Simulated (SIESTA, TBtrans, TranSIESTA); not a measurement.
# C3 chain between two Sb chains (relaxed at zero bias, lead layers held): electron transport, part 2 of 3

How does C3 chain between two Sb chains (relaxed at zero bias, lead layers held) carry current as the voltage rises? The current runs along the third cell vector; the first and last atoms are layers of the leads.

SIESTA 5.4.2, TranSIESTA 5.4.2 and TBtrans 5.4.2; PBEsol, numerical atomic orbitals (SZP), PseudoDojo norm-conserving files converted to PSML; Green functions with half-infinite leads (the session's first sound run).

So far, transmission at the Fermi level: step 5 (transmission at zero bias, case first run) 2.00. Also open channels of the lead: step 5 3.00.

### 6. Self-consistent junction under bias, bias -0.3 V

This step: PBEsol, numerical atomic orbitals (SZP), PseudoDojo norm-conserving files converted to PSML; open system by non-equilibrium Green functions (TranSIESTA 5.4.2).

The lower lead's level is set to -0.15 eV and the upper one's to +0.15 eV. The run starts from the density of the voltage before, since a large jump in bias often fails to converge.

The input, DEV.fdf:

```
SystemLabel DEV
NumberOfAtoms 13
NumberOfSpecies 2
%block ChemicalSpeciesLabel
  1 51 Sb
  2 6 C
%endblock ChemicalSpeciesLabel
LatticeConstant 1.0 Ang
%block LatticeVectors
  9.000000 0.000000 0.000000
  0.000000 9.000000 0.000000
  0.000000 0.000000 31.260000
%endblock LatticeVectors
AtomicCoordinatesFormat Ang
%block AtomicCoordinatesAndAtomicSpecies
  4.500000 4.500000 1.375000 1
  4.500000 4.500000 4.125000 1
  4.500000 4.500000 6.875000 1
  4.500000 4.500000 9.486083 1
  4.500000 4.500000 12.366490 1
  4.500000 4.500000 14.315277 2
  4.500000 4.500000 15.621592 2
  4.500000 4.500000 16.928646 2
  4.500000 4.500000 18.876703 1
  4.500000 4.500000 21.772519 1
  4.500000 4.500000 24.385000 1
  4.500000 4.500000 27.135000 1
  4.500000 4.500000 29.885000 1
%endblock AtomicCoordinatesAndAtomicSpecies
XC.Functional GGA
XC.Authors PBEsol
PAO.BasisSize SZP
PAO.EnergyShift 0.01 Ry
PAO.SplitNorm 0.15
Mesh.Cutoff 250 Ry
ElectronicTemperature 300 K
Spin non-polarized
MaxSCFIterations 120
SCF.MustConverge true
SCF.DM.Tolerance 0.002
SCF.H.Tolerance 0.03 eV
TS.SCF.DM.Tolerance 0.0001
TS.SCF.H.Tolerance 3.675e-04 Ry
SCF.Mixer.Method Pulay
SCF.Mixer.Weight 0.1
SCF.Mixer.History 4
WriteMullikenPop 1
%block kgrid.MonkhorstPack
  1 0 0 0.0
  0 1 0 0.0
  0 0 5 0.0
%endblock kgrid.MonkhorstPack
%block TS.Elecs
  Left
  Right
%endblock TS.Elecs
%block TS.Elec.Left
  HS ELEC.TSHS
  DM-init bulk
  chemical-potential Left
  semi-inf-direction -A3
  electrode-position 1
  bulk true
  Eta 0.0001 eV
  Out-of-core true
  tbt.Out-of-core false
%endblock TS.Elec.Left
%block TS.Elec.Right
  HS ELEC.TSHS
  DM-init bulk
  chemical-potential Right
  semi-inf-direction +A3
  electrode-position end -1
  bulk true
  Eta 0.0001 eV
  Out-of-core true
  tbt.Out-of-core false
%endblock TS.Elec.Right
%block TS.ChemPots
  Left
  Right
%endblock TS.ChemPots
%block TS.ChemPot.Left
  mu V/2
  contour.eq
    begin
      C-Left
      T-Left
    end
%endblock TS.ChemPot.Left
%block TS.Contour.C-Left
  part circle
  from -50.0 eV + V/2 to -10 kT + V/2
  points 25
  method g-legendre
%endblock TS.Contour.C-Left
%block TS.Contour.T-Left
  part tail
  from prev to inf
  points 10
  method g-fermi
%endblock TS.Contour.T-Left
%block TS.ChemPot.Right
  mu -V/2
  contour.eq
    begin
      C-Right
      T-Right
    end
%endblock TS.ChemPot.Right
%block TS.Contour.C-Right
  part circle
  from -50.0 eV - V/2 to -10 kT - V/2
  points 25
  method g-legendre
%endblock TS.Contour.C-Right
%block TS.Contour.T-Right
  part tail
  from prev to inf
  points 10
  method g-fermi
%endblock TS.Contour.T-Right
TS.Elecs.Neglect.Principal true
TS.Contours.Eq.Pole 2.5 eV
%block TS.Contours.nEq
  neq
%endblock TS.Contours.nEq
%block TS.Contour.nEq.neq
  part line
  from -|V|/2 - 5 kT to |V|/2 + 5 kT
  delta 0.02 eV
  method mid-rule
%endblock TS.Contour.nEq.neq
SaveElectrostaticPotential true
DM.UseSaveDM true
SolutionMethod transiesta
TS.Voltage -0.3 eV
TS.SCF.dQ.Converge false
TS.Contours.nEq.Eta 0.005 eV
```

Started as:

```console
$ OMP_NUM_THREADS=1 mpirun -n 2 siesta DEV.fdf > main.scf-0.3.out
```

Wall time 18 s (2 MPI ranks of Arm Neoverse V1, shared host); peak memory 0.65 GiB.

This step gave:

- excess charge of the open region: 0.122 e

Electrostatic, mean over the points within 1.5 Å of the atoms' projections. Potential energy less that at 0 V, bias -0.3 V against z:

```
z (Å)  potential energy less that at 0 V, bias -0.3 V (eV)
    0                                               -0.150
    1                                               -0.142
    2                                               -0.134
    3                                               -0.126
    4                                               -0.119
    5                                               -0.114
    6                                               -0.113
    7                                               -0.125
    8                                               -0.133
    9                                              -0.0587
   10                                              -0.0545
   11                                              -0.0418
   12                                              -0.0213
   13                                              -0.0195
   14                                              -0.0253
   15                                             -0.00739
   16                                             -0.00424
   17                                              0.00976
   18                                              0.00816
   19                                             -0.00455
   20                                              0.00171
   21                                               0.0538
   22                                               0.0534
   23                                                0.130
   24                                                0.125
   25                                                0.110
   26                                                0.111
   27                                                0.117
   28                                                0.124
   29                                                0.132
   30                                                0.140
   31                                                0.149
```

The open region is not held to a fixed charge; it ends 0.12 electron over neutrality, which is much: levels can be shifted. Over a third of the bias falls in the electrode layers or within 2 Å of them; a longer scattering region was not tried.

### 7. Transmission and current under bias, bias -0.3 V

This step: PBEsol, numerical atomic orbitals (SZP), PseudoDojo norm-conserving files converted to PSML; open system by non-equilibrium Green functions (TBtrans 5.4.2).

The transmission is formed anew from the Hamiltonian under bias, and the current is its integral weighted by the difference of the leads' Fermi functions.

The input, TBT.fdf:

```
TS.Voltage -0.3 eV
%block TBT.k
  1 0 0 0.0
  0 1 0 0.0
  0 0 1 0.0
%endblock TBT.k
%block TBT.Contour.line
  from -2.0125 eV to 2.0125 eV
  delta 0.025 eV
  method mid-rule
%endblock TBT.Contour.line
TBT.T.Bulk true
TBT.DOS.Gf true
TBT.T.Eig 3
TBT.Elecs.Eta 0.0001 eV
TBT.DOS.A true
TBT.Current.Orb true
%include DEV.fdf
```

Started as:

```console
$ OMP_NUM_THREADS=1 mpirun -n 2 tbtrans TBT.fdf > main.tbt-0.3.out
```

Elapsed: 1.6 s, on 2 MPI ranks; peak memory 0.18 GiB.

Numbers from this step:

| Property | Result |
| --- | --- |
| transmission at the Fermi level | 1.996 |
| current | -4.54e-5 A, both spins |

One spin; bias -0.3 V. Table of transmission by energy, zero at the mean Fermi level:

```
energy (eV)  transmission
     -2.000        0.0104
     -1.900        0.0103
     -1.800        0.0102
     -1.700        0.0102
     -1.600        0.0106
     -1.500        0.0107
     -1.400         0.996
     -1.350          1.05
     -1.300          1.03
     -1.200         0.935
     -1.100         0.860
     -1.000         0.820
     -0.900         0.818
     -0.800         0.854
     -0.700         0.928
     -0.600          1.04
     -0.500          1.21
     -0.400          1.41
     -0.300          1.64
     -0.200          1.85
     -0.100          1.98
     -0.025          2.00
      0.000          2.00
      0.100          1.92
      0.200          1.79
      0.300          1.66
      0.400          1.55
      0.500          1.47
      0.600          1.43
      0.700          1.42
      0.800          1.43
      0.900          1.48
      1.000          1.55
      1.100          1.63
      1.200          1.72
      1.300          1.80
      1.400          1.86
      1.500          1.89
      1.525          1.89
      1.600          1.88
      1.700          1.82
      1.800          1.53
      1.900       0.00704
      2.000       0.00569
```

The current is -45.4 μA for both spins, so I/V is 1.95 G0. TBtrans prints one spin, half of that. By hand: Landauer's sum over the window from -0.15 to 0.15 eV: T at five even points is 1.93, 1.99, 2.00, 1.94, 1.86, Simpson's rule gives a mean of 1.96, and I ≈ 77.48 µS × 1.96 × -0.3 V = -45.6 μA, with sharp Fermi edges.

### 8. Self-consistent junction under bias, bias -0.6 V

This step: PBEsol, numerical atomic orbitals (SZP), PseudoDojo norm-conserving files converted to PSML; open system by non-equilibrium Green functions (TranSIESTA 5.4.2).

The bias moves on to -0.6 V from the last converged density.

DEV.fdf, as its differences from that of step 6:

```diff
@@ -136,3 +136,3 @@
 SolutionMethod transiesta
-TS.Voltage -0.3 eV
+TS.Voltage -0.6 eV
 TS.SCF.dQ.Converge false
```

Started as:

```console
$ OMP_NUM_THREADS=1 mpirun -n 2 siesta DEV.fdf > main.scf-0.6.out
```

It took 20 s on 2 MPI ranks; peak memory 0.7 GiB.

Electrostatic, mean over the points within 1.5 Å of the atoms' projections. Table of potential energy less that at 0 V, bias -0.6 V by z:

z (Å), potential energy less that at 0 V, bias -0.6 V (eV) and a bar from the least value:
```
        0     -0.300 
        1     -0.284 #
        2     -0.268 ##
        3     -0.253 ##
        4     -0.240 ###
        5     -0.230 ###
        6     -0.229 ####
        7     -0.252 ##
        8     -0.266 ##
        9     -0.129 #########
       10     -0.131 ########
       11     -0.110 ##########
       12     -0.058 ############
       13     -0.046 #############
       14     -0.057 ############
       15     -0.024 ##############
       16     -0.018 ##############
       17      0.011 ################
       18      0.002 ###############
       19     -0.030 ##############
       20     -0.013 ##############
       21      0.115 #####################
       22      0.131 ######################
       23      0.260 ############################
       24      0.238 ###########################
       25      0.214 ##########################
       26      0.219 ##########################
       27      0.232 ###########################
       28      0.248 ###########################
       29      0.264 ############################
       30      0.281 #############################
       31      0.298 ##############################
```

The open region is not held to a fixed charge; it ends 0.12 electron over neutrality, which is much: levels can be shifted. Over a third of the bias falls in the electrode layers or within 2 Å of them; a longer scattering region was not tried.

### 9. Transmission and current under bias, bias -0.6 V

This step: PBEsol, numerical atomic orbitals (SZP), PseudoDojo norm-conserving files converted to PSML; open system by non-equilibrium Green functions (TBtrans 5.4.2).

TBT.fdf, as its differences from that of step 7:

```diff
@@ -1,2 +1,2 @@
-TS.Voltage -0.3 eV
+TS.Voltage -0.6 eV
 %block TBT.k
```

Started as:

```console
$ OMP_NUM_THREADS=1 mpirun -n 2 tbtrans TBT.fdf > main.tbt-0.6.out
```

Elapsed: 1.6 s, on 2 MPI ranks; peak memory 0.18 GiB.

One spin; bias -0.6 V. Transmission against energy, zero at the mean Fermi level:

```
energy (eV)  transmission
     -2.000        0.0103
     -1.900        0.0102
     -1.800        0.0101
     -1.700       0.00999
     -1.600        0.0101
     -1.500       0.00977
     -1.400       0.00966
     -1.300         0.597
     -1.200          1.02
     -1.100         0.956
     -1.000         0.903
     -0.900         0.890
     -0.800         0.920
     -0.700         0.993
     -0.600          1.11
     -0.500          1.28
     -0.400          1.49
     -0.300          1.71
     -0.200          1.90
     -0.100          1.99
     -0.075          2.00
      0.000          1.98
      0.100          1.88
      0.200          1.75
      0.300          1.63
      0.400          1.53
      0.500          1.46
      0.600          1.43
      0.700          1.42
      0.800          1.45
      0.900          1.51
      1.000          1.58
      1.100          1.66
      1.200          1.73
      1.300          1.78
      1.375          1.79
      1.400          1.79
      1.500          1.74
      1.600          1.57
      1.700        0.0145
      1.800       0.00622
      1.900       0.00565
      2.000       0.00526
```

The current is -86.5 μA for both spins, so I/V is 1.86 G0. TBtrans prints one spin, half of that.

### 10. Self-consistent junction under bias, bias -0.9 V

This step: PBEsol, numerical atomic orbitals (SZP), PseudoDojo norm-conserving files converted to PSML; open system by non-equilibrium Green functions (TranSIESTA 5.4.2).

The bias moves on to -0.9 V from the last converged density.

DEV.fdf, as its differences from that of step 8:

```diff
@@ -136,3 +136,3 @@
 SolutionMethod transiesta
-TS.Voltage -0.6 eV
+TS.Voltage -0.9 eV
 TS.SCF.dQ.Converge false
```

Started as:

```console
$ OMP_NUM_THREADS=1 mpirun -n 2 siesta DEV.fdf > main.scf-0.9.out
```

It took 18 s on 2 MPI ranks; peak memory 0.69 GiB.

Electrostatic, mean over the points within 1.5 Å of the atoms' projections. Potential energy less that at 0 V, bias -0.9 V against z:

z (Å), potential energy less that at 0 V, bias -0.9 V (eV) and a bar from the least value:
```
        0     -0.450 
        1     -0.426 #
        2     -0.403 ##
        3     -0.381 ##
        4     -0.363 ###
        5     -0.349 ###
        6     -0.348 ###
        7     -0.383 ##
        8     -0.404 ##
        9     -0.219 ########
       10     -0.231 #######
       11     -0.195 #########
       12     -0.099 ############
       13     -0.073 #############
       14     -0.092 ############
       15     -0.046 ##############
       16     -0.035 ##############
       17      0.011 ###############
       18     -0.017 ###############
       19     -0.069 #############
       20     -0.026 ##############
       21      0.196 ######################
       22      0.224 #######################
       23      0.378 ############################
       24      0.334 ##########################
       25      0.306 #########################
       26      0.321 ##########################
       27      0.344 ###########################
       28      0.369 ###########################
       29      0.395 ############################
       30      0.421 #############################
       31      0.446 ##############################
```

The open region is not held to a fixed charge; it ends 0.11 electron over neutrality, which is much: levels can be shifted. Over a third of the bias falls in the electrode layers or within 2 Å of them; a longer scattering region was not tried.

### 11. Side by side

The series side by side:

```
bias (V)  excess charge of the open region (e)
    -0.9                                 0.112
    -0.6                                 0.119
    -0.3                                 0.122
```

The runs together. Table of potential energy less that at 0 V by z:

```
z (Å)  -0.9 (eV)  -0.6 (eV)  -0.3 (eV)
    0     -0.450     -0.300     -0.150
    1     -0.426     -0.284     -0.142
    2     -0.403     -0.268     -0.134
    3     -0.381     -0.253     -0.126
    4     -0.363     -0.240     -0.119
    5     -0.349     -0.230     -0.114
    6     -0.348     -0.229     -0.113
    7     -0.383     -0.252     -0.125
    8     -0.404     -0.266     -0.133
    9     -0.219     -0.129    -0.0587
   10     -0.231     -0.131    -0.0545
   11     -0.195     -0.110    -0.0418
   12    -0.0993    -0.0582    -0.0213
   13    -0.0734    -0.0464    -0.0195
   14    -0.0917    -0.0569    -0.0253
   15    -0.0462    -0.0240   -0.00739
   16    -0.0348    -0.0181   -0.00424
   17     0.0109     0.0113    0.00976
   18    -0.0166    0.00198    0.00816
   19    -0.0692    -0.0300   -0.00455
   20    -0.0261    -0.0131    0.00171
   21      0.196      0.115     0.0538
   22      0.224      0.131     0.0534
   23      0.378      0.260      0.130
   24      0.334      0.238      0.125
   25      0.306      0.214      0.110
   26      0.321      0.219      0.111
   27      0.344      0.232      0.117
   28      0.369      0.248      0.124
   29      0.395      0.264      0.132
   30      0.421      0.281      0.140
   31      0.446      0.298      0.149
```

### 12. Transmission and current under bias, bias -0.9 V

This step: PBEsol, numerical atomic orbitals (SZP), PseudoDojo norm-conserving files converted to PSML; open system by non-equilibrium Green functions (TBtrans 5.4.2).

TBT.fdf, as its differences from that of step 9:

```diff
@@ -1,2 +1,2 @@
-TS.Voltage -0.6 eV
+TS.Voltage -0.9 eV
 %block TBT.k
```

Started as:

```console
$ OMP_NUM_THREADS=1 mpirun -n 2 tbtrans TBT.fdf > main.tbt-0.9.out
```

Elapsed: 1.6 s, on 2 MPI ranks; peak memory 0.19 GiB.

One spin; bias -0.9 V. Table of transmission by energy, zero at the mean Fermi level:

```
energy (eV)  transmission
     -2.000        0.0101
     -1.800       0.00993
     -1.600       0.00977
     -1.400       0.00933
     -1.200       0.00951
     -1.125          1.24
     -1.000          1.10
     -0.800          1.03
     -0.600          1.21
     -0.400          1.58
     -0.200          1.94
     -0.100          2.00
      0.000          1.95
      0.200          1.71
      0.400          1.51
      0.600          1.43
      0.800          1.48
      1.000          1.61
      1.200          1.71
      1.225          1.71
      1.400          1.57
      1.600       0.00622
      1.800       0.00549
      2.000       0.00499
```

The current is -123 μA for both spins, so I/V is 1.76 G0. TBtrans prints one spin, half of that.

### 13. Side by side

The runs compared:

```
bias (V)  current (A, both spins)
    -0.9                 -1.23e-4
    -0.6                 -8.65e-5
    -0.3                 -4.54e-5
```

The runs together. Transmission against energy, zero at the mean Fermi level:

```
energy (eV)     -0.9     -0.6     -0.3
     -2.000   0.0101   0.0103   0.0104
     -1.900   0.0100   0.0102   0.0103
     -1.800  0.00993   0.0101   0.0102
     -1.700  0.00983  0.00999   0.0102
     -1.600  0.00977   0.0101   0.0106
     -1.500  0.00953  0.00977   0.0107
     -1.400  0.00933  0.00966    0.996
     -1.300  0.00918    0.597     1.03
     -1.200  0.00951     1.02    0.935
     -1.125     1.24    0.974    0.875
     -1.100     1.24    0.956    0.860
     -1.000     1.10    0.903    0.820
     -0.900     1.03    0.890    0.818
     -0.800     1.03    0.920    0.854
     -0.700     1.09    0.993    0.928
     -0.600     1.21     1.11     1.04
     -0.500     1.37     1.28     1.21
     -0.400     1.58     1.49     1.41
     -0.300     1.78     1.71     1.64
     -0.200     1.94     1.90     1.85
     -0.100     2.00     1.99     1.98
     -0.075     2.00     2.00     1.99
     -0.025     1.97     1.99     2.00
      0.000     1.95     1.98     2.00
      0.100     1.84     1.88     1.92
      0.200     1.71     1.75     1.79
      0.300     1.59     1.63     1.66
      0.400     1.51     1.53     1.55
      0.500     1.45     1.46     1.47
      0.600     1.43     1.43     1.43
      0.700     1.44     1.42     1.42
      0.800     1.48     1.45     1.43
      0.900     1.54     1.51     1.48
      1.000     1.61     1.58     1.55
      1.100     1.67     1.66     1.63
      1.200     1.71     1.73     1.72
      1.225     1.71     1.74     1.74
      1.300     1.69     1.78     1.80
      1.400     1.57     1.79     1.86
      1.500     1.20     1.74     1.89
      1.525    0.941     1.71     1.89
      1.600  0.00622     1.57     1.88
      1.700  0.00566   0.0145     1.82
      1.800  0.00549  0.00622     1.53
      1.900  0.00520  0.00565  0.00704
      2.000  0.00499  0.00526  0.00569
```

### 14. Current against voltage, case first run

This step: PBEsol, numerical atomic orbitals (SZP), PseudoDojo norm-conserving files converted to PSML; open system by non-equilibrium Green functions (SIESTA post-processed).

The currents of all voltages are gathered, beside the estimate that a fixed zero-bias T(E) would give.

Current through one cell, both spins against bias:

```
bias (V)  self-consistent (μA)  from the zero-bias transmission (μA)
   0.000                     0                                     0
  -0.300                 -45.4                                 -45.4
  -0.600                 -86.5                                 -86.6
  -0.900                  -123                                  -122
```

[end of part 2 of 3]

[Logs are printed without paths, hosts, clocks, repeated set-up lines and the standing remarks that a program may print on its own settings, such as how far it seeks lower states.]

[Hosts, paths, dates, database ids (printed as entryN), source tags and the programs' standing remarks are cut or masked in the printed files.]
